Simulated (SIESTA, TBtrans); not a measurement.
# 21 atomic layers of ZnSe(001), Se-terminated, between Pd(100) leads (relaxed at zero bias, lead layers held): electron transport, part 3 of 3

Aim: how much does the transmission of 21 atomic layers of ZnSe(001), Se-terminated, between Pd(100) leads (relaxed at zero bias, lead layers held) hang on the level of theory, and what does each level cost? The current runs along the third cell vector; the first and last atoms are layers of the leads.

SIESTA 5.4.2 and TBtrans 5.4.2; PBE, numerical atomic orbitals (DZP), PseudoDojo norm-conserving files converted to PSML; other levels are named step by step (the session's first sound run).

So far, conductance (G₀): step 5 (transmission at zero bias, case PBE, DZP, periodic) 3.6e-4. Also open channels of the lead: step 5 3.51.

In doubt: a PseudoDojo file used here is known to give poor structures and forces (steps 6, 7), which bears on pressures, cells, forces and phonons.

### 6. The junction at zero bias, case basis SZP

This step: PBE, numerical atomic orbitals (SZP), PseudoDojo norm-conserving files converted to PSML; periodic run of the junction (SIESTA 5.4.2).

Changed here: basis SZP. A smaller basis is cheaper as a rule and a larger one more complete; the conductance shows what that is worth. The electrode was run again at this level first.

DEV.fdf

```
SystemLabel DEV
NumberOfAtoms 47
NumberOfSpecies 3
%block ChemicalSpeciesLabel
  1 46 Pd
  2 34 Se
  3 30 Zn
%endblock ChemicalSpeciesLabel
LatticeConstant 1.0 Ang
%block LatticeVectors
  3.940000 0.000000 0.000000
  0.000000 3.940000 0.000000
  0.000000 0.000000 56.700435
%endblock LatticeVectors
AtomicCoordinatesFormat Ang
%block AtomicCoordinatesAndAtomicSpecies
  0.000000 0.000000 0.985000 1
  1.970000 1.970000 0.985000 1
  1.970000 0.000000 2.955000 1
  0.000000 1.970000 2.955000 1
  0.000000 0.000000 4.925000 1
  1.970000 1.970000 4.925000 1
  1.970000 0.000000 6.895000 1
  0.000000 1.970000 6.895000 1
  0.000000 0.000000 8.886070 1
  1.970000 1.970000 8.831846 1
  1.970000 -0.000000 10.752105 1
  0.000000 1.970000 10.915455 1
  0.000000 -0.000000 12.601024 2
  1.970000 -0.000000 14.126539 3
  1.970000 1.970000 15.594046 2
  0.000000 1.970000 17.067054 3
  0.000000 0.000000 18.528469 2
  1.970000 -0.000000 20.003340 3
  1.970000 1.970000 21.473559 2
  -0.000000 1.970000 22.946924 3
  0.000000 -0.000000 24.419809 2
  1.970000 -0.000000 25.892446 3
  1.970000 1.970000 27.365234 2
  0.000000 1.970000 28.838631 3
  -0.000000 -0.000000 30.310427 2
  1.970000 0.000000 31.782955 3
  1.970000 1.970000 33.257537 2
  0.000000 1.970000 34.726512 3
  0.000000 -0.000000 36.202063 2
  1.970000 -0.000000 37.664341 3
  1.970000 1.970000 39.136685 2
  0.000000 1.970000 40.603213 3
  -0.000000 -0.000000 42.130807 2
  1.970000 0.000000 43.814956 1
  0.000000 1.970000 43.977902 1
  0.000000 -0.000000 45.844817 1
  1.970000 1.970000 45.899849 1
  1.970000 -0.000000 47.841591 1
  0.000000 1.970000 47.835649 1
  0.000000 0.000000 49.805435 1
  1.970000 1.970000 49.805435 1
  1.970000 0.000000 51.775435 1
  0.000000 1.970000 51.775435 1
  0.000000 0.000000 53.745435 1
  1.970000 1.970000 53.745435 1
  1.970000 0.000000 55.715435 1
  0.000000 1.970000 55.715435 1
%endblock AtomicCoordinatesAndAtomicSpecies
XC.Functional GGA
XC.Authors PBE
PAO.BasisSize SZP
PAO.EnergyShift 0.01 Ry
PAO.SplitNorm 0.15
Mesh.Cutoff 300 Ry
ElectronicTemperature 300 K
Spin non-polarized
MaxSCFIterations 200
SCF.MustConverge true
SCF.DM.Tolerance 0.0001
SCF.H.Tolerance 0.001 eV
SCF.Mixer.Method Pulay
SCF.Mixer.Weight 0.05
SCF.Mixer.History 10
WriteMullikenPop 1
%block kgrid.MonkhorstPack
  6 0 0 0.0
  0 6 0 0.0
  0 0 2 0.0
%endblock kgrid.MonkhorstPack
%block TS.Elecs
  Left
  Right
%endblock TS.Elecs
%block TS.Elec.Left
  HS ELEC.TSHS
  DM-init bulk
  chemical-potential Left
  semi-inf-direction -A3
  electrode-position 1
  bulk true
  Eta 0.0001 eV
  Out-of-core true
  tbt.Out-of-core false
%endblock TS.Elec.Left
%block TS.Elec.Right
  HS ELEC.TSHS
  DM-init bulk
  chemical-potential Right
  semi-inf-direction +A3
  electrode-position end -1
  bulk true
  Eta 0.0001 eV
  Out-of-core true
  tbt.Out-of-core false
%endblock TS.Elec.Right
%block TS.ChemPots
  Left
  Right
%endblock TS.ChemPots
%block TS.ChemPot.Left
  mu V/2
  contour.eq
    begin
      C-Left
      T-Left
    end
%endblock TS.ChemPot.Left
%block TS.Contour.C-Left
  part circle
  from -150.0 eV + V/2 to -10 kT + V/2
  points 40
  method g-legendre
%endblock TS.Contour.C-Left
%block TS.Contour.T-Left
  part tail
  from prev to inf
  points 10
  method g-fermi
%endblock TS.Contour.T-Left
%block TS.ChemPot.Right
  mu -V/2
  contour.eq
    begin
      C-Right
      T-Right
    end
%endblock TS.ChemPot.Right
%block TS.Contour.C-Right
  part circle
  from -150.0 eV - V/2 to -10 kT - V/2
  points 40
  method g-legendre
%endblock TS.Contour.C-Right
%block TS.Contour.T-Right
  part tail
  from prev to inf
  points 10
  method g-fermi
%endblock TS.Contour.T-Right
TS.Elecs.Neglect.Principal true
TS.Contours.Eq.Pole 2.5 eV
%block TS.Contours.nEq
  neq
%endblock TS.Contours.nEq
%block TS.Contour.nEq.neq
  part line
  from -|V|/2 - 5 kT to |V|/2 + 5 kT
  delta 0.02 eV
  method mid-rule
%endblock TS.Contour.nEq.neq
Diag.ParallelOverK true
SaveElectrostaticPotential true
DM.UseSaveDM true
SolutionMethod diagon
TS.HS.Save true
```

Run with:

```sh
OMP_NUM_THREADS=1 mpirun -n 4 siesta DEV.fdf > szp.scf0.out
```

The program printed:

```text
[...]
initatomlists: Number of atoms, orbitals, and projectors:     47   622   846
siesta: k-grid: Number of k-points = 46
Attempting to read DM from file... Failed...
InitMesh: MESH = 48 x 48 x 600 = 1382400
[...]
iscf     Eharris(eV)        E_KS(eV)     FreeEng(eV)     dDmax    Ef(eV) dHmax(eV)
[...]
scf:   59  -188961.821246  -188961.821246  -188962.003540  0.000016 -3.637601  0.002263
   scf:   60  -188961.821246  -188961.821246  -188962.003540  0.000006 -3.637600  0.001352
   scf:   61  -188961.821246  -188961.821246  -188962.003540  0.000009 -3.637603  0.001385
   scf:   62  -188961.821246  -188961.821246  -188962.003540  0.000006 -3.637604  0.000597
[...]
SCF Convergence by DM+H criterion
max |DM_out - DM_in|         :     0.0000055300
max |H_out - H_in|      (eV) :     0.0005974850
SCF cycle converged after 62 iterations
siesta:         Total = -188961.821246
siesta:         Fermi =      -3.637604
Job completed
```

It took 16 min on 4 MPI ranks of Arm Neoverse V1, shared host; peak memory 1.5 GiB.

This step gave:

- free energy: -188962.0035 eV
- Fermi energy: -3.638 eV
- orbitals: 622
- lead step: -0.002011 eV

Counted from each run's Fermi level, the end layer's on-site energies lie 0.0020 eV from those of the bulk electrode, a small step on average.

### 7. T(E) at 0 V, case basis SZP

This step: PBE, numerical atomic orbitals (SZP), PseudoDojo norm-conserving files converted to PSML; Hamiltonian of the periodic cell between leads' self-energies (TBtrans 5.4.2).

TBT.fdf

```
TS.Voltage 0 eV
TBT.HS DEV.TSHS
%block TBT.k
  8 0 0 0.0
  0 8 0 0.0
  0 0 1 0.0
%endblock TBT.k
%block TBT.Contour.line
  from -1.02 eV to 1.02 eV
  delta 0.04 eV
  method mid-rule
%endblock TBT.Contour.line
TBT.T.Bulk true
TBT.DOS.Gf true
TBT.T.Eig 3
TBT.Elecs.Eta 0.0001 eV
%include DEV.fdf
```

Run with:

```sh
OMP_NUM_THREADS=1 mpirun -n 4 tbtrans TBT.fdf > szp.tbt0.out
```

The program printed:

```text
[set-up: chosen lines alone; mixer, timer, moment and ruler lines and repeats of a warning are left out throughout]
                           *  WELCOME TO TBtrans  *
reinit: Reading from file TBT.fdf
reinit: System Label: DEV
tbt: Number of transport k-points = 34
tbt: Electronic temperature (reference)             =  300.0000 K
tbt: No applied bias
tbt:           >> Electrodes <<
tbt: >> Left
tbt:   Chemical shift                               =    0.000000 eV
tbt:   Electronic temperature                       =  300.000000 K
[...]
tbt:   Electronic temperature                       =  300.000000 K
tbt:   Electrode self-energy imaginary Eta          =  0.1000E-03 eV
ts:              >> TBtrans contour <<
 Left principal cell is perfect!
 Right principal cell is perfect!
Region (31): [A]-device
  [ 9 -- 39 ]
  [ 1 -- 8 ]
  [ 9 -- 14 ]
  [ 40 -- 47 ]
  [ 33 -- 39 ]
Region (7): [TRI] device region
tbt: [memory] sum of electrode and sparse: 10.155 MB
tbt: Estimated file size of DEV.TBT.nc: 4.162 MB
[...]
Currents (ensure entire Fermi function window):
Left -> Right, V [V] / I [A]:  0.00000     V /  0.00000     A
Left -> Right, V [V] / P [W]:  0.00000     V /  0.00000     W
```

It took 65 s on 4 MPI ranks; peak memory 0.21 GiB.

Numbers from this step:

| Quantity | Value |
| --- | --- |
| transmission at the Fermi level | 1.34e-7 |
| conductance | 1.32e-7 G₀ |
| conductance per area | 65959774 S/m² |

One spin. Transmission against energy, zero at the Fermi level:

```tsv
energy (eV)	transmission
-1.000	1.6e-6
-0.920	1.1e-6
-0.800	5.5e-7
-0.720	4.0e-7
-0.600	2.5e-7
-0.520	2.2e-7
-0.440	1.9e-7
-0.320	1.6e-7
-0.240	1.7e-7
-0.160	1.6e-7
-0.040	1.3e-7
0.000	1.3e-7
0.040	1.3e-7
0.160	2.3e-7
0.240	2.0e-7
0.320	1.8e-7
0.440	2.4e-7
0.520	3.0e-7
0.600	3.9e-7
0.720	5.8e-7
0.800	7.9e-7
0.920	1.3e-6
1.000	1.9e-6
```

The conductance is 1.3e-7 G0, 3.7e-4 times that of the case PBE, DZP, periodic. The largest eigenchannels at the Fermi level pass 1.1e-7 and 2.8e-8 (means over the transverse mesh). Per area that is a resistance of 15161 Ω µm².

### 8. Levels compared

This step: transmission of one junction over levels of basis, functional and code, with cost (SIESTA post-processed).

The levels are set side by side. They share one geometry, unless a row names other leads, so they differ by the settings that each row names.

Times from shared hosts. Ladder, by row:

```tsv
level	program	T at E_F, sum over listed spins	conductance (G0)	r.m.s. of T(E) from the first row	core-minutes, all zero-bias steps
PBE, DZP, periodic	TBtrans	3.21e-4	3.59e-4	0	163.4
basis SZP	TBtrans	1.34e-7	1.32e-7	0.006913	69.98
```

1e-10 stands for smaller values and for energies where a level's lead has no channel. Transmission against energy, zero at the Fermi level:

```tsv
energy (eV)	PBE, DZP, periodic	basis SZP
-1.000	5.5e-5	1.6e-6
-0.920	5.2e-5	1.1e-6
-0.800	5.0e-5	5.5e-7
-0.720	5.0e-5	4.0e-7
-0.600	5.5e-5	2.5e-7
-0.520	6.0e-5	2.2e-7
-0.440	6.9e-5	1.9e-7
-0.320	9.4e-5	1.6e-7
-0.240	1.2e-4	1.7e-7
-0.160	1.7e-4	1.6e-7
-0.040	3.0e-4	1.3e-7
0.000	3.2e-4	1.3e-7
0.040	4.2e-4	1.3e-7
0.160	0.00122	2.3e-7
0.240	0.00334	2.0e-7
0.320	0.0108	1.8e-7
0.360	0.0152	2.0e-7
0.440	0.0115	2.4e-7
0.520	0.00748	3.0e-7
0.600	0.00644	3.9e-7
0.720	0.00789	5.8e-7
0.800	0.0109	7.9e-7
0.920	0.0157	1.3e-6
1.000	0.0154	1.9e-6
```

### 9. Summary of results

* conductance, PBE, DZP, periodic: 3.6e-4 G₀
* conductance, basis SZP: 1.3e-7 G₀
* largest force component left on a free atom in the relaxation shown, at its settings: 0.0652 eV/Å

What this shows: The conductance is 3.6e-4 G0 by PBE, DZP, periodic and spans 1.3e-7 (basis SZP) to 3.6e-4 G0 (PBE, DZP, periodic) over the 2 levels of the ladder counted here; side tests aren't counted. So the choice decides the result. In the case PBE, DZP, periodic the junction passes 0.010 % of what the lead's channels allow, which is tunnelling. Among rungs that give a conductance the cost spans 70 to 163 core-minutes on shared hosts, where costs within about 30 % count as alike and the number of cycles enters too; no other level comes within 10 % of the conductance by PBE, DZP, periodic. The transverse mesh and the energy step were not refined, so the conductance is not shown to be converged. The barrier is strained to the lead's lattice, with one termination and registry; semilocal functionals give it too small a gap. Of the session's 8 records, 1 is not shown: repeated electrode runs and relaxations, cycles of the same form as earlier ones, some side tests of settings, or summaries that rest on unsound runs.

[Logs are printed without paths, hosts, clocks, repeated set-up lines and the standing remarks that a program may print on its own settings, such as how far it seeks lower states.]

[Hosts, paths, dates, database ids (printed as entryN), source tags and the programs' standing remarks are cut or masked in the printed files.]

[The hand estimate by Mott's formula is printed only where it lies within 25 % of the full integral.]
